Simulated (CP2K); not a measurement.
# Inner-shell spectrum of water trimer, part 2 of 2

Aim: the absorption lines of gas-phase water trimer (O K edge), atom by atom, and how they depend on functional, basis and the core-level correction.

CP2K 2026.2; core excitations of water trimer by linear-response TDDFT with core-valence separation.

So far. Step 2 (Relaxing the start structure): The optimisation converged. Bond lengths (Å): O–H 0.970 to 0.992.

## Step 4: GW2X correction, O K edge

Level of this step: core excitations by linear-response TDDFT with core-valence separation, all-electron GAPW, PBEh(45%), GW2X correction of the core level (CP2K).

Changed: GW2X switched on. The orbitals of the earlier run with this functional and basis are copied in, so most of the SCF is skipped.

Contents of run.inp:

```
&GLOBAL
  PROJECT mol
  RUN_TYPE ENERGY
  PRINT_LEVEL LOW
  PREFERRED_DIAG_LIBRARY SCALAPACK
&END GLOBAL
&FORCE_EVAL
  &DFT
    BASIS_SET_FILE_NAME EMSL_BASIS_SETS
    POTENTIAL_FILE_NAME POTENTIAL
    AUTO_BASIS RI_XAS MEDIUM
    CHARGE 0
    &MGRID
      CUTOFF 300
      REL_CUTOFF 50
      NGRIDS 5
    &END MGRID
    &QS
      METHOD GAPW
    &END QS
    &POISSON
      PERIODIC NONE
      PSOLVER WAVELET
    &END POISSON
    &SCF
      SCF_GUESS RESTART
      EPS_SCF 1.0E-07
      MAX_SCF 60
    &END SCF
    &XC
      &XC_FUNCTIONAL
        &HYB_GGA_XC_PBEH
          _BETA 0.45
        &END HYB_GGA_XC_PBEH
      &END XC_FUNCTIONAL
      &HF
        FRACTION 0.45
        &MEMORY
          MAX_MEMORY 4800
        &END MEMORY
      &END HF
    &END XC
    &XAS_TDP
      &DONOR_STATES
        DEFINE_EXCITED BY_INDEX
        ATOM_LIST 1 2 3
        STATE_TYPES 1s 1s 1s
        N_SEARCH 3
        LOCALIZE
      &END DONOR_STATES
      TAMM_DANCOFF T
      N_EXCITED 24
      GRID O 150 200
      &KERNEL
        RI_REGION 3
        &XC_FUNCTIONAL
          &HYB_GGA_XC_PBEH
            _BETA 0.45
          &END HYB_GGA_XC_PBEH
        &END XC_FUNCTIONAL
        &EXACT_EXCHANGE
          FRACTION 0.45
        &END EXACT_EXCHANGE
      &END KERNEL
      &GW2X
      &END GW2X
    &END XAS_TDP
    &LOCALIZE
    &END LOCALIZE
  &END DFT
  &SUBSYS
    &CELL
      ABC 12 12 12
      PERIODIC NONE
    &END CELL
    &TOPOLOGY
      &CENTER_COORDINATES
      &END CENTER_COORDINATES
    &END TOPOLOGY
    &COORD
      O    -0.936499   -1.140129   -0.561437
      O     1.082664    0.695641   -1.015100
      O     0.076580    0.238845    1.550510
      H    -1.808718   -0.898402   -0.912222
      H    -0.294127   -0.541261   -1.021453
      H     0.875578    1.596867   -1.311198
      H     0.974904    0.725672   -0.030018
      H     0.463279   -0.258130    2.288983
      H    -0.433661   -0.419103    1.011935
    &END COORD
    &KIND O
      BASIS_SET aug-cc-pVDZ
      POTENTIAL ALL
    &END KIND
    &KIND H
      BASIS_SET aug-cc-pVDZ
      POTENTIAL ALL
    &END KIND
  &END SUBSYS
&END FORCE_EVAL
```

Launch:

```console
> OMP_NUM_THREADS=2 cp2k.psmp -i run.inp -o run.out
```

Numbers of over 12 decimals in the logs are rounded to 6 here.

The log of the run:

```text
 [... SCF ...]
 Total energy:                                              -229.108118
 [...]
  # Start of calculations for donor state of type 1s for atom   2 of kind O
    The following localized MO(s) have been associated with the donor state(s)
    based on the overlap with the components of a minimal STO basis:
                                             Spin   MO index     overlap(sum)
                                                1          1          0.99787
    The next best overlap for spin 1 is 0.00000 for MO with index    1
    Mulliken population analysis retricted to the associated MO(s) yields:
                                                  Spin  MO index     charge
                                                     1         1      0.998
    - GW2X correction for donor MO with spin  1 and MO index    1:
                             iteration                convergence (eV)
                                     1                       16.895818
                                     2                        3.678221
                                     3                        0.067114
                                     4                        0.000019
      Final GW2X shift for this donor MO (eV):   5.866855
    Calculations done:
    First singlet XAS excitation energy (eV):                535.863177
    Ionization potentials for XPS (GW2X):                    539.071635
  # Start of calculations for donor state of type 1s for atom   3 of kind O
    The following localized MO(s) have been associated with the donor state(s)
    based on the overlap with the components of a minimal STO basis:
                                             Spin   MO index     overlap(sum)
                                                1          3          0.99783
    The next best overlap for spin 1 is 0.00000 for MO with index    1
    Mulliken population analysis retricted to the associated MO(s) yields:
                                                  Spin  MO index     charge
                                                     1         3      0.998
    - GW2X correction for donor MO with spin  1 and MO index    3:
                             iteration                convergence (eV)
[...]
Final GW2X shift for this donor MO (eV):   5.835035
    Calculations done:
    First singlet XAS excitation energy (eV):                535.795199
    Ionization potentials for XPS (GW2X):                    538.885991
  # Computing the RI 3-center Exchange integrals for batch    2(/   2) of 1 atoms of kind: O
  # Start of calculations for donor state of type 1s for atom   1 of kind O
    The following localized MO(s) have been associated with the donor state(s)
    based on the overlap with the components of a minimal STO basis:
                                             Spin   MO index     overlap(sum)
                                                1          2          0.99781
    The next best overlap for spin 1 is 0.00000 for MO with index    1
    Mulliken population analysis retricted to the associated MO(s) yields:
                                                  Spin  MO index     charge
                                                     1         2      0.998
    - GW2X correction for donor MO with spin  1 and MO index    2:
                             iteration                convergence (eV)
[...]
3                        0.066550
                                     4                        0.000019
      Final GW2X shift for this donor MO (eV):   5.858409
    Calculations done:
    First singlet XAS excitation energy (eV):                535.839217
    Ionization potentials for XPS (GW2X):                    539.056259
  !===========================================================================!
  !     End of TDDFPT driven X-rays absorption spectroscopy calculations      !
  !===========================================================================!
 ENERGY| Total FORCE_EVAL ( QS ) energy [hartree]           -228.128433
```

The job ended after 14 s (2 threads of Arm Neoverse V2, shared host; peak memory 1.2 GiB; 24 s of CPU time).

The closing ENERGY line (-228.128 Ha) differs from the SCF total energy (-229.108 Ha); it is printed after the GW2X step and isn't used here.

Against PBEh(45%) in aug-cc-pVDZ, the leading lines move by +5.86 eV (O1, to 535.84), +5.86 eV (O2, to 535.86) and +5.83 eV (O3, to 535.79).

| atom | GW2X shift (eV) | core ionisation energy (eV) | leading line (eV) | term value (eV) |
| --- | --- | --- | --- | --- |
| O1 | 5.86 | 539.06 | 535.84 | 3.22 |
| O2 | 5.87 | 539.07 | 535.86 | 3.21 |
| O3 | 5.84 | 538.89 | 535.79 | 3.10 |

## Step 5: Another functional, O K edge

Changed: functional from PBEh(45%) to PBE0.

Contents of run.inp:

```
&GLOBAL
  PROJECT mol
  RUN_TYPE ENERGY
  PRINT_LEVEL LOW
  PREFERRED_DIAG_LIBRARY SCALAPACK
&END GLOBAL
&FORCE_EVAL
  &DFT
    BASIS_SET_FILE_NAME EMSL_BASIS_SETS
    POTENTIAL_FILE_NAME POTENTIAL
    AUTO_BASIS RI_XAS MEDIUM
    CHARGE 0
    &MGRID
      CUTOFF 300
      REL_CUTOFF 50
      NGRIDS 5
    &END MGRID
    &QS
      METHOD GAPW
    &END QS
    &POISSON
      PERIODIC NONE
      PSOLVER WAVELET
    &END POISSON
    &SCF
      SCF_GUESS ATOMIC
      EPS_SCF 1.0E-07
      MAX_SCF 60
    &END SCF
    &XC
      &XC_FUNCTIONAL
        &HYB_GGA_XC_PBEH
        &END HYB_GGA_XC_PBEH
      &END XC_FUNCTIONAL
      &HF
        FRACTION 0.25
        &MEMORY
          MAX_MEMORY 4800
        &END MEMORY
      &END HF
    &END XC
    &XAS_TDP
      &DONOR_STATES
        DEFINE_EXCITED BY_INDEX
        ATOM_LIST 1 2 3
        STATE_TYPES 1s 1s 1s
        N_SEARCH 3
        LOCALIZE
      &END DONOR_STATES
      TAMM_DANCOFF T
      N_EXCITED 24
      GRID O 150 200
      &KERNEL
        RI_REGION 3
        &XC_FUNCTIONAL
          &HYB_GGA_XC_PBEH
          &END HYB_GGA_XC_PBEH
        &END XC_FUNCTIONAL
        &EXACT_EXCHANGE
          FRACTION 0.25
        &END EXACT_EXCHANGE
      &END KERNEL
    &END XAS_TDP
    &LOCALIZE
    &END LOCALIZE
  &END DFT
  &SUBSYS
    &CELL
      ABC 12 12 12
      PERIODIC NONE
    &END CELL
    &TOPOLOGY
      &CENTER_COORDINATES
      &END CENTER_COORDINATES
    &END TOPOLOGY
    &COORD
      O    -0.936499   -1.140129   -0.561437
      O     1.082664    0.695641   -1.015100
      O     0.076580    0.238845    1.550510
      H    -1.808718   -0.898402   -0.912222
      H    -0.294127   -0.541261   -1.021453
      H     0.875578    1.596867   -1.311198
      H     0.974904    0.725672   -0.030018
      H     0.463279   -0.258130    2.288983
      H    -0.433661   -0.419103    1.011935
    &END COORD
    &KIND O
      BASIS_SET aug-cc-pVDZ
      POTENTIAL ALL
    &END KIND
    &KIND H
      BASIS_SET aug-cc-pVDZ
      POTENTIAL ALL
    &END KIND
  &END SUBSYS
&END FORCE_EVAL
```

The log of the run:

```text
 [... SCF ...]
 Total energy:                                              -229.104371
 [...]
  # Start of calculations for donor state of type 1s for atom   2 of kind O
    The following localized MO(s) have been associated with the donor state(s)
    based on the overlap with the components of a minimal STO basis:
                                             Spin   MO index     overlap(sum)
                                                1          1          0.99754
[...]
Mulliken population analysis retricted to the associated MO(s) yields:
                                                  Spin  MO index     charge
                                                     1         2      0.998
    Calculations done:
    First singlet XAS excitation energy (eV):                521.388222
  !===========================================================================!
  !     End of TDDFPT driven X-rays absorption spectroscopy calculations      !
  !===========================================================================!
 ENERGY| Total FORCE_EVAL ( QS ) energy [hartree]           -229.104371
```

Elapsed: 33 s, on 2 threads; peak memory 1.2 GiB.

Against PBEh(45%) in aug-cc-pVDZ, the leading lines move by -8.59 eV (O1, to 521.39), -8.60 eV (O2, to 521.40) and -8.63 eV (O3, to 521.33); the strength of O1's goes from 0.0143 to 0.0059. The next line of O1 over the strength cut lies 1.07 eV higher, against 1.73.

## Step 6: Another basis, O K edge

Changed: basis from aug-cc-pVDZ to 6-31G*.

Contents of run.inp:

```
&GLOBAL
  PROJECT mol
  RUN_TYPE ENERGY
  PRINT_LEVEL LOW
  PREFERRED_DIAG_LIBRARY SCALAPACK
&END GLOBAL
&FORCE_EVAL
  &DFT
    BASIS_SET_FILE_NAME EMSL_BASIS_SETS
    POTENTIAL_FILE_NAME POTENTIAL
    AUTO_BASIS RI_XAS MEDIUM
    CHARGE 0
    &MGRID
      CUTOFF 300
      REL_CUTOFF 50
      NGRIDS 5
    &END MGRID
    &QS
      METHOD GAPW
    &END QS
    &POISSON
      PERIODIC NONE
      PSOLVER WAVELET
    &END POISSON
    &SCF
      SCF_GUESS ATOMIC
      EPS_SCF 1.0E-07
      MAX_SCF 60
    &END SCF
    &XC
      &XC_FUNCTIONAL
        &HYB_GGA_XC_PBEH
          _BETA 0.45
        &END HYB_GGA_XC_PBEH
      &END XC_FUNCTIONAL
      &HF
        FRACTION 0.45
        &MEMORY
          MAX_MEMORY 4800
        &END MEMORY
      &END HF
    &END XC
    &XAS_TDP
      &DONOR_STATES
        DEFINE_EXCITED BY_INDEX
        ATOM_LIST 1 2 3
        STATE_TYPES 1s 1s 1s
        N_SEARCH 3
        LOCALIZE
      &END DONOR_STATES
      TAMM_DANCOFF T
      N_EXCITED 24
      GRID O 150 200
      &KERNEL
        RI_REGION 3
        &XC_FUNCTIONAL
          &HYB_GGA_XC_PBEH
            _BETA 0.45
          &END HYB_GGA_XC_PBEH
        &END XC_FUNCTIONAL
        &EXACT_EXCHANGE
          FRACTION 0.45
        &END EXACT_EXCHANGE
      &END KERNEL
    &END XAS_TDP
    &LOCALIZE
    &END LOCALIZE
  &END DFT
  &SUBSYS
    &CELL
      ABC 12 12 12
      PERIODIC NONE
    &END CELL
    &TOPOLOGY
      &CENTER_COORDINATES
      &END CENTER_COORDINATES
    &END TOPOLOGY
    &COORD
      O    -0.936499   -1.140129   -0.561437
      O     1.082664    0.695641   -1.015100
      O     0.076580    0.238845    1.550510
      H    -1.808718   -0.898402   -0.912222
      H    -0.294127   -0.541261   -1.021453
      H     0.875578    1.596867   -1.311198
      H     0.974904    0.725672   -0.030018
      H     0.463279   -0.258130    2.288983
      H    -0.433661   -0.419103    1.011935
    &END COORD
    &KIND O
      BASIS_SET 6-31G*
      POTENTIAL ALL
    &END KIND
    &KIND H
      BASIS_SET 6-31G*
      POTENTIAL ALL
    &END KIND
  &END SUBSYS
&END FORCE_EVAL
```

The log of the run:

```text
 [... SCF ...]
 Total energy:                                              -229.018128
 [...]
  # Start of calculations for donor state of type 1s for atom   2 of kind O
    The following localized MO(s) have been associated with the donor state(s)
    based on the overlap with the components of a minimal STO basis:
                                             Spin   MO index     overlap(sum)
                                                1          1          0.99907
[...]
Mulliken population analysis retricted to the associated MO(s) yields:
                                                  Spin  MO index     charge
                                                     1         2      0.999
    Calculations done:
    First singlet XAS excitation energy (eV):                530.511502
  !===========================================================================!
  !     End of TDDFPT driven X-rays absorption spectroscopy calculations      !
  !===========================================================================!
 ENERGY| Total FORCE_EVAL ( QS ) energy [hartree]           -229.018128
```

It took 20 s on 2 threads; peak memory 1 GiB.

Against PBEh(45%) in aug-cc-pVDZ, the leading lines move by +0.53 eV (O1, to 530.51), +0.52 eV (O2, to 530.52) and +0.54 eV (O3, to 530.50); the strength of O1's goes from 0.0143 to 0.0243. The next line of O1 over the strength cut lies 2.30 eV higher, against 1.73.

| atom | energy (eV) | states | strength, one atom |
| --- | --- | --- | --- |
| O1 (bonded to 2 H, gives 1 H bond, takes 1) | 530.51 | 1 | 0.0243 |
|  | 532.81 | 1 | 0.0319 |
|  | 533.97 | 1 | 0.0140 |
|  | 535.17 | 1 | 0.0072 |
| O2 (bonded to 2 H, gives 1 H bond, takes 1) | 530.52 | 1 | 0.0243 |
|  | 532.76 | 1 | 0.0339 |
|  | 533.86 | 1 | 0.0135 |
|  | 535.32 | 1 | 0.0063 |
| O3 (bonded to 2 H, gives 1 H bond, takes 1) | 530.50 | 1 | 0.0237 |
|  | 532.72 | 1 | 0.0269 |
|  | 533.72 | 1 | 0.0154 |
|  | 535.06 | 1 | 0.0098 |

## Step 7: The O K edge level by level

| level | exact exchange (%) | O1 (eV) | O2 (eV) | O3 (eV) |
| --- | --- | --- | --- | --- |
| PBE0 | 25 | 521.39 | 521.40 | 521.33 |
| PBEh(45%) | 45 | 529.98 | 530.00 | 529.96 |
| PBEh(45%) + GW2X | 45 | 535.84 | 535.86 | 535.79 |

Leading lines.

## Step 8: Summary of results

```
O 1s ionisation energy, PBEh(45%) + GW2X  : O1 539.06, O2 539.07 and O3 538.89 eV
O K edge, leading lines, PBEh(45%) + GW2X : O1 535.84 eV, O2 535.86 eV and O3 535.79 eV
```

In words: At the O K edge the leading line of O1 moves from 521.4 eV (PBE0) to 530.0 eV (PBEh(45%)); with GW2X it lies at 535.8 eV (PBEh(45%)). At PBEh(45%) + GW2X the leading lines run from O3 (bonded to 2 H, gives 1 H bond, takes 1) to O2 (bonded to 2 H, gives 1 H bond, takes 1) over 0.07 eV. Lines are vertical, at one geometry, with no vibrational structure. GW2X ionisation energies and lines can be off by 1 to 2 eV either way, and a good line position may hide errors that cancel. These values hold no scalar relativity, about 0.4 eV for O 1s. Rydberg lines, and the discretised continuum above threshold, depend on the basis and the box. This is one low-energy arrangement of the cluster, relaxed without a dispersion correction; others exist.

[Banner, clock and machine lines of the logs are left out without a mark of their own.]

[Logs are printed without paths, hosts, clocks, repeated set-up lines and the standing remarks that a program may print on its own settings, such as how far it seeks lower states.]

[Hosts, paths, dates, database ids (printed as entryN), source tags and the programs' standing remarks are cut or masked in the printed files.]
